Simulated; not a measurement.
# Simulated STM of Cu(110)-(2x1)-N added row, part 2 of 3

What would an STM show on Cu(110)-(2x1)-N added row at several biases?

Plane-wave DFT, PBE-D3(BJ), built-in PAW (the session's first sound run).

So far, work function, upper face (eV): step 2 (relaxing the slab) 5.17.

**3. Band densities for the images**

This step: plane-wave DFT, PBE-D3(BJ), built-in PAW; Tersoff-Hamann images.

In the Tersoff-Hamann model the current follows the density of the states between the Fermi level and the bias, at the tip's place. That density is a faint tail, so the mesh is dense, empty bands are added and converged tightly, and narrow windows give the spectrum.

File input.yaml:

```yaml
crystal:
  lattice:
    - [3.61, 0.0, 0.0]
    - [0.0, 5.1053109602, 0.0]
    - [0.0, 0.0, 22.2053109602]
  atoms:
    - { symbol: Cu, position: [0.0, 0.0, 0.3827913068] }
    - { symbol: Cu, position: [0.0, 0.5, 0.3827913068] }
    - { symbol: Cu, position: [0.5, 0.25, 0.4402697966] }
    - { symbol: Cu, position: [0.5, 0.75, 0.4402697966] }
    - { symbol: Cu, position: [0.0, 0.0, 0.4961016126] }
    - { symbol: Cu, position: [0.0, 0.5, 0.4969100425] }
    - { symbol: Cu, position: [0.5, 0.2607887105, 0.5536690645] }
    - { symbol: Cu, position: [0.5, 0.7392112895, 0.5536690645] }
    - { symbol: Cu, position: [0.0, 0.0, 0.6136640073] }
    - { symbol: "N", position: [0.5, 0.0, 0.6154912936] }
kpoints:
  mp_grid: { grid: [16, 12, 1] }
hamiltonian:
  xc: pbe
  dispersion: d3bj
scf:
  occupations: { method: fermi_dirac, width: 0.05 }
  convergence: { dr2_threshold: 1.0e-09 }
  n_extra_bands: 22
efield:
  axis: 3
  dipole_correction: true
  ramp_position: 0.97
  ramp_width: 0.06
output:
  band_densities:
    - { e_range: [-0.2, 0] }
    - { e_range: [-0.7, 0] }
    - { e_range: [-1.5, 0] }
    - { e_range: [0, 0.2] }
    - { e_range: [0, 0.7] }
    - { e_range: [0, 1.5] }
    - { e_range: [-2.0, -1.8] }
    - { e_range: [-1.8, -1.6] }
    - { e_range: [-1.6, -1.4] }
    - { e_range: [-1.4, -1.2] }
    - { e_range: [-1.2, -1.0] }
    - { e_range: [-1.0, -0.8] }
    - { e_range: [-0.8, -0.6] }
    - { e_range: [-0.6, -0.4] }
    - { e_range: [-0.4, -0.2] }
    - { e_range: [0.2, 0.4] }
    - { e_range: [0.4, 0.6] }
    - { e_range: [0.6, 0.8] }
    - { e_range: [0.8, 1.0] }
    - { e_range: [1.0, 1.2] }
    - { e_range: [1.2, 1.4] }
    - { e_range: [1.4, 1.6] }
    - { e_range: [1.6, 1.8] }
    - { e_range: [1.8, 2.0] }
  band_residual_tolerance: 0.0001
  dos: { projected: true, e_range: [-5, 4] }
  write_potential: true
  write_density: true
  volumetric_format: npy
```

Started as:

```
$ dft run input.yaml --threads 4 --pin off --max-ram 6144MiB --backend cpu --events-out ev --progress --plain --runs-dir out
```

Numbers of over 12 decimals in the logs are rounded to 6 here.

Log:

```text
[...]
Crystal: 10 atoms, lattice volume = 409.248 Å³
Basis set: ecut = 420 eV, 7979 PW (Γ)
Bands: 110, of which v1, the nominal top of the filled ones, is band 88 counted from 1 (87 counted from 0)
Symmetry: 4 space group operations
[...]
k-points: 63 of 192
[...]
SCF iter   1: F=—  HF=-60009.778057 eV  |F-HF|=—  |Δ(HF+E_count)|=         —  Δρ=5.03e-3  dr2=2.57e-1  ethr=1.77e-3  p=-0.063 e·Å  D=-2.81e-2 V/Å  ΔV_dip=0.62 eV  dr2_dipole=4.34e-2  V_vac-E_F(+/−)=4.92/4.30 eV  ⟨swp⟩=7.7  Hψ=30139  notcnv=0  defer=441
[...]
SCF iter  15: F=-60009.777837 eV  HF=-60009.777837 eV  |F-HF|=5.77e-9  |Δ(HF+E_count)|=   1.10e-8  Δρ=2.02e-7  dr2=1.13e-10  ethr=1.00e-12  p=-0.088 e·Å  D=-3.88e-2 V/Å  ΔV_dip=0.86 eV  dr2_dipole=5.28e-12  V_vac-E_F(+/−)=5.18/4.31 eV  ⟨swp⟩=20.5  Hψ=33374  notcnv=0
SCF 1 converged in 15 iterations: F = -60009.777837 eV  dr2 = 1.13e-10
[...]
SCF converged after 15 iterations
Free energy (F): -60009.777837 eV
[...]
Internal energy: -60009.748471 eV  (E = F + TS)
E sigma→0 (E₀):  -60009.763154 eV
Entropy (-TS):   -0.029365 eV (-2.937 meV/atom)
Fermi energy:    1.105254 eV
Dipole field:    D = -0.038838 V/Å  (p = -0.087838 e·Å, saw-weighted, corrected)
Work function:   Φ+ = 5.1756 eV   Φ− = 4.3132 eV
[...]
--- Band table (eV; the first three rows and the last of 63) ---
  k-point 0: bands = [... 84 lower, -0.2370, 0.0100, 0.0371, 1.0131, 1.1270, 1.5809, 2.4758, 3.2137, ... 18 higher]
  k-point 1: bands = [... 84 lower, -0.2014, -0.0911, 0.0450, 0.6295, 1.2451, 1.8549, 2.4912, 3.3736, ... 18 higher]
  k-point 2: bands = [... 84 lower, -0.2948, -0.1641, 0.0108, 0.2323, 1.2152, 2.0114, 3.0232, 3.6444, ... 18 higher]
  k-point 62: bands = [... 84 lower, 0.0652, 0.2696, 0.4841, 0.8264, 1.4477, 1.6045, 2.3497, 2.4116, ... 18 higher]
--- Band densities, each state counted as filled ---
  window                                       electrons  max residual (eV)  cut levels
  e_range: [-0.2, 0]                            0.843750             3.8e-6           0
  e_range: [-0.7, 0]                            2.739583             3.8e-6           0
  e_range: [-1.5, 0]                            9.645833             3.8e-6           0
  e_range: [0, 0.2]                             0.864583             3.6e-5           0
  e_range: [0, 0.7]                             2.385417             4.8e-5           0
  e_range: [0, 1.5]                             4.760417             4.8e-5           0
  e_range: [-2, -1.8]                           6.718750             2.7e-6           0
  e_range: [-1.8, -1.6]                         7.812500             2.6e-6           0
  e_range: [-1.6, -1.4]                         6.093750             2.7e-6           0
  e_range: [-1.4, -1.2]                         1.812500             2.8e-6           0
  e_range: [-1.2, -1]                           1.343750             2.5e-6           0
  e_range: [-1, -0.8]                           1.208333             2.6e-6           0
  e_range: [-0.8, -0.6]                         0.864583             2.5e-6           0
  e_range: [-0.6, -0.4]                         0.666667             2.4e-6           0
  e_range: [-0.4, -0.2]                         0.718750             2.8e-6           0
  e_range: [0.2, 0.4]                           0.645833             3.5e-5           0
  e_range: [0.4, 0.6]                           0.666667             4.8e-5           0
  e_range: [0.6, 0.8]                           0.375000             2.1e-5           0
  e_range: [0.8, 1]                             0.625000             4.6e-5           0
  e_range: [1, 1.2]                             0.656250             2.6e-5           0
  e_range: [1.2, 1.4]                           0.677083             3.8e-5           0
  e_range: [1.4, 1.6]                           0.447917             2.7e-5           0
  e_range: [1.6, 1.8]                           0.781250             2.6e-5           0
  e_range: [1.8, 2]                             0.375000             2.6e-5           0
```

Run time: 61 s. Hardware: 4 threads of Intel Xeon 6975P-C (Granite Rapids), shared host; peak memory 3.1 GiB.

The column dr2 measures how far the density is from self-consistency, as an energy; F and HF (Harris–Foulkes) agree once it is small.

Numbers from this step:

```
energy at zero smearing        : -60009.7632 eV
work function, upper face      : 5.176 eV
work function, lower face      : 4.313 eV
dipole along the normal        : -0.08784 e·Å
decay constant at -0.2 V       : 1.318 Å⁻¹
decay constant at -0.7 V       : 1.354 Å⁻¹
decay constant at -1.5 V       : 1.369 Å⁻¹
decay constant at +0.2 V       : 1.285 Å⁻¹
decay constant at +0.7 V       : 1.303 Å⁻¹
decay constant at +1.5 V       : 1.214 Å⁻¹
step between the vacuum levels : 0.8624 eV
```

Tip height over the top atom over a1 and a2. Constant current at the density 5.540e-06 e/Å^3, sample bias +0.7 V.

Ten even steps from '0' (2.93 Å) to '9' (3.75 Å):
```
9999999999888888999999999
9999998888888888888899999
8888888877777777778888888
7777777766666666667777777
6666665555555555555566666
5544444443333333344444445
3333322222222222222223333
2221111110000000011111122
1111110000000000000011111
2221111110000000011111122
3333322222222222222223333
5544444443333333344444445
6666665555555555555566666
7777777766666666667777777
8888888877777777778888888
9999998888888888888899999
9999999999888888999999999
9999999999999999999999999
```
Columns: a1 from 0 to 0.96; rows upwards: a2 from 0 to 0.944.

Tip height over the top atom over a1 and a2. Constant current at the density 2.726e-06 e/Å^3, sample bias -0.2 V.

Ten even steps from '_' (2.85 Å) to '@' (3.75 Å):
```
@@@@@@@@@@@@@@@@@@@@@@@@@@@@@@@@@@@@@@@@@@@@@@@@@@
%%%%@@@@@@@@@@@@@@@@@@@@@@@@@@@@@@@@@@@@@@@@@@@@%%
%%%%%%%%%%%%%%%%%%%%%%%%%%%%%%%%%%%%%%%%%%%%%%%%%%
##################################################
++************************************************
======================++++++++====================
::::::::::::::------------------------::::::::::::
________....................................______
____________________............__________________
________....................................______
::::::::::::::------------------------::::::::::::
======================++++++++====================
++************************************************
##################################################
%%%%%%%%%%%%%%%%%%%%%%%%%%%%%%%%%%%%%%%%%%%%%%%%%%
%%%%@@@@@@@@@@@@@@@@@@@@@@@@@@@@@@@@@@@@@@@@@@@@%%
@@@@@@@@@@@@@@@@@@@@@@@@@@@@@@@@@@@@@@@@@@@@@@@@@@
@@@@@@@@@@@@@@@@@@@@@@@@@@@@@@@@@@@@@@@@@@@@@@@@@@
```
Columns: a1 from 0 to 0.96; rows upwards: a2 from 0 to 0.944.

Tip height over the top atom over a1 and a2. Constant current at the density 7.670e-06 e/Å^3, sample bias -0.7 V.

Ten even steps from '_' (2.92 Å) to '@' (3.71 Å):
```
@@@@@@@@@@@@@@@@@@@@@@@@@@@@@@@@@@@@@@@@@@@@@@@@@@
@@@@@@@@@@@@@@@@@@@@@@@@@@@@@@@@@@@@@@@@@@@@@@@@@@
%%%%%%%%%%%%%%%%%%%%%%%%%%%%%%%%%%%%%%%%%%%%%%%%%%
##################################################
**************************************************
==================================================
::::::::::::::::::::------------::::::::::::::::::
__________................................________
__________________________________________________
__________................................________
::::::::::::::::::::------------::::::::::::::::::
==================================================
**************************************************
##################################################
%%%%%%%%%%%%%%%%%%%%%%%%%%%%%%%%%%%%%%%%%%%%%%%%%%
@@@@@@@@@@@@@@@@@@@@@@@@@@@@@@@@@@@@@@@@@@@@@@@@@@
@@@@@@@@@@@@@@@@@@@@@@@@@@@@@@@@@@@@@@@@@@@@@@@@@@
@@@@@@@@@@@@@@@@@@@@@@@@@@@@@@@@@@@@@@@@@@@@@@@@@@
```
Columns: a1 from 0 to 0.96; rows upwards: a2 from 0 to 0.944.

Tip height over the top atom over a1 and a2. Constant current at the density 2.053e-05 e/Å^3, sample bias -1.5 V.

Ten even steps from '_' (2.95 Å) to '@' (3.75 Å):
```
@@@@@@@@@@@@@@@@@@%%%%%%%%%%%%%%%%@@@@@@@@@@@@@@@@
@@@@@@@@@@@@%%%%%%%%%%%%%%%%%%%%%%%%%%%%@@@@@@@@@@
%%%%%%%%%%%%%%%%####################%%%%%%%%%%%%%%
################********************##############
************++++++++++++++++++++++++++++**********
==================----------------================
--------::::::::::::::::::::::::::::::::::::------
..............________________________............
__________________________________________________
..............________________________............
--------::::::::::::::::::::::::::::::::::::------
==================----------------================
************++++++++++++++++++++++++++++**********
################********************##############
%%%%%%%%%%%%%%%%####################%%%%%%%%%%%%%%
@@@@@@@@@@@@%%%%%%%%%%%%%%%%%%%%%%%%%%%%@@@@@@@@@@
@@@@@@@@@@@@@@@@@@%%%%%%%%%%%%%%%%@@@@@@@@@@@@@@@@
@@@@@@@@@@@@@@@@@@@@%%%%%%%%%%%%@@@@@@@@@@@@@@@@@@
```
Columns: a1 from 0 to 0.96; rows upwards: a2 from 0 to 0.944.

Density over a1 and a2. Constant height 3.5 Å over the top atom, sample bias -0.2 V.

Ten even steps from '_' (0.70 × 1e-6 e/Å³) to '@' (5.44 × 1e-6 e/Å³):
```
%%%%%%%%%%%%%%%%@@@@@@@@@@@@@@@@@@@@%%%%%%%%%%%%%%
################%%%%%%%%%%%%%%%%%%%%##############
++++++++************************************++++++
====================++++++++++++==================
::::::::::--------------------------------::::::::
......................::::::::....................
____________________............__________________
__________________________________________________
__________________________________________________
__________________________________________________
____________________............__________________
......................::::::::....................
::::::::::--------------------------------::::::::
====================++++++++++++==================
++++++++************************************++++++
################%%%%%%%%%%%%%%%%%%%%##############
%%%%%%%%%%%%%%%%@@@@@@@@@@@@@@@@@@@@%%%%%%%%%%%%%%
%%%%%%%%%%%%@@@@@@@@@@@@@@@@@@@@@@@@@@@@%%%%%%%%%%
```
Columns: a1 from 0 to 0.96; rows upwards: a2 from 0 to 0.944.

Local density of states 4 A over the top atom against energy, zero at the Fermi level; values in e/(Å³ eV):

| energy (eV) | mean over the cell | over N (atom 10) | over Cu (atom 9) |
| --- | --- | --- | --- |
| -1.90 | 1.7e-6 | 2.1e-6 | 3.3e-6 |
| -1.70 | 2.5e-6 | 3.7e-6 | 4.1e-6 |
| -1.50 | 2.3e-6 | 3.6e-6 | 4.5e-6 |
| -1.30 | 4.7e-6 | 5.7e-6 | 8.5e-6 |
| -1.10 | 6.4e-6 | 9.3e-6 | 1.4e-5 |
| -0.90 | 3.7e-6 | 5.6e-6 | 7.6e-6 |
| -0.70 | 2.4e-6 | 3.9e-6 | 4.4e-6 |
| -0.50 | 2.3e-6 | 3.0e-6 | 4.2e-6 |
| -0.30 | 2.4e-6 | 4.4e-6 | 3.6e-6 |
| -0.10 | 3.7e-6 | 6.7e-6 | 6.1e-6 |
| 0.10 | 2.1e-6 | 4.1e-6 | 2.9e-6 |
| 0.30 | 1.7e-6 | 3.2e-6 | 2.7e-6 |
| 0.50 | 2.7e-6 | 2.6e-6 | 6.2e-6 |
| 0.70 | 1.9e-6 | 1.4e-6 | 4.8e-6 |
| 0.90 | 3.0e-6 | 5.2e-6 | 3.9e-6 |
| 1.10 | 4.4e-6 | 6.5e-6 | 7.7e-6 |
| 1.30 | 6.2e-6 | 6.3e-6 | 1.4e-5 |
| 1.50 | 2.4e-6 | 3.3e-6 | 4.3e-6 |
| 1.70 | 3.7e-6 | 3.1e-6 | 8.9e-6 |
| 1.90 | 1.8e-6 | 1.9e-6 | 3.9e-6 |

States from -1.5 to 0 eV. Planar mean of the window's density against height over the top atom:

| height over the top atom (Å) | planar mean of the window's density (e/Å³) |
| --- | --- |
| 1.50 | 0.00407 |
| 1.75 | 0.00216 |
| 2.00 | 0.00113 |
| 2.25 | 5.9e-4 |
| 2.50 | 3.0e-4 |
| 2.75 | 1.6e-4 |
| 3.00 | 8.0e-5 |
| 3.25 | 4.1e-5 |
| 3.50 | 2.1e-5 |
| 3.75 | 1.0e-5 |
| 4.00 | 5.2e-6 |
| 4.25 | 2.6e-6 |
| 4.50 | 1.3e-6 |
| 4.75 | 6.7e-7 |
| 5.00 | 3.4e-7 |
| 5.25 | 1.7e-7 |
| 5.50 | 8.6e-8 |
| 5.75 | 4.3e-8 |
| 6.00 | 2.2e-8 |
| 6.25 | 1.1e-8 |
| 6.50 | 5.6e-9 |
| 6.75 | 2.8e-9 |
| 7.00 | 1.4e-9 |

Projected DOS per atom over height of the atomic layer and energy from the Fermi level. Layers: Cu2 Cu2 Cu2 Cu2 CuN from below.

Values in states/eV, 22 rows by 5 columns, each cell a mean:
```
0.05 0.04 0.04 0.05 0.23
0.06 0.06 0.06 0.10 0.18
0.09 0.09 0.08 0.13 0.08
0.19 0.14 0.13 0.16 0.15
0.11 0.13 0.13 0.11 0.10
0.24 0.18 0.15 0.17 0.15
0.25 0.19 0.18 0.21 0.21
0.24 0.18 0.16 0.19 0.20
0.28 0.22 0.27 0.19 0.27
0.28 0.24 0.23 0.30 0.51
0.29 0.28 0.26 0.31 0.71
0.39 0.29 0.34 0.41 0.61
0.70 0.48 0.70 0.87 0.94
6.70 3.52 3.32 1.46 0.59
5.12 2.89 3.92 3.34 1.06
3.94 3.16 3.09 3.29 2.67
3.44 3.44 3.41 3.54 2.70
2.39 3.38 2.49 3.63 1.60
1.27 2.75 2.27 2.87 1.02
0.72 2.66 2.54 2.10 0.96
0.66 1.44 1.67 1.09 0.55
0.27 0.69 0.72 0.80 0.88
```
Columns: height of the atomic layer (Å) from 8.5 to 13.6; rows upwards: energy from the Fermi level (eV) from -4.97 to 3.92.

Band density in the cb plane at fractional x = 0.500, with atoms of Cu and N within 0.2 Å of it.

Values in units of 1e-2 Å⁻³, 8 rows by 16 columns, each cell a mean:
```
0.0 0.1 0.3 0.3 0.4 0.2 0.3 3.2 6.2 0.5 0.0 0.0 0.0 0.0 0.0 0.0
0.0 0.1 0.2 0.7 3.8 0.3 5.8 2.6 0.9 0.1 0.0 0.0 0.0 0.0 0.0 0.0
0.0 0.1 0.2 0.4 2.3 0.5 5.2 1.7 0.2 0.0 0.0 0.0 0.0 0.0 0.0 0.0
0.0 0.1 0.2 0.2 0.2 0.4 0.7 0.3 0.1 0.0 0.0 0.0 0.0 0.0 0.0 0.0
0.0 0.1 0.2 0.2 0.3 0.4 1.1 0.4 0.1 0.0 0.0 0.0 0.0 0.0 0.0 0.0
0.0 0.1 0.2 0.6 4.0 0.4 7.6 2.5 0.2 0.0 0.0 0.0 0.0 0.0 0.0 0.0
0.0 0.1 0.2 0.6 2.2 0.2 3.0 2.0 1.7 0.2 0.0 0.0 0.0 0.0 0.0 0.0
0.0 0.1 0.3 0.3 0.3 0.2 0.2 4.3 8.0 0.6 0.0 0.0 0.0 0.0 0.0 0.0
```
Columns run along c (16.0 Å, from fractional 0.25 to 0.97 of the cell), rows up along b (5.1 Å). Atoms in or near the plane, at fractional coordinates: Cu at (0.44, 0.25), Cu at (0.44, 0.75), Cu at (0.55, 0.26), Cu at (0.55, 0.74), N at (0.62, 0.00).

Band density in the cb plane at fractional x = 0.500, with atoms of Cu and N within 0.2 Å of it.

Ten steps, logarithmic in the rise over the least value, from '0' (0.00 Å⁻³) to '9' (0.50 Å⁻³), each cell a mean:
```
00000112222222111123689863100000000000000000
00000111223432211244467642100000000000000000
00000111225873212587434431000000000000000000
00000112225883223798422210000000000000000000
00000112223653223676321100000000000000000000
00000112222222223443221000000000000000000000
00000112222221223332211000000000000000000000
00000112222221223332211000000000000000000000
00000112223442223564321100000000000000000000
00000112224773224798422110000000000000000000
00000111225883223698433321000000000000000000
00000111224653211366355542100000000000000000
00000112222322111223578753100000000000000000
00000112222222111123688964100000000000000000
```
Columns run along c (16.0 Å, from fractional 0.25 to 0.97 of the cell), rows up along b (5.1 Å). Atoms in or near the plane, at fractional coordinates: Cu at (0.44, 0.25), Cu at (0.44, 0.75), Cu at (0.55, 0.26), Cu at (0.55, 0.74), N at (0.62, 0.00).

[end of part 2 of 3]

[Logs are printed without paths, hosts, clocks, repeated set-up lines and the standing remarks that a program may print on its own settings, such as how far it seeks lower states.]

[Hosts, paths, dates, database ids (printed as entryN), source tags and the programs' standing remarks are cut or masked in the printed files.]
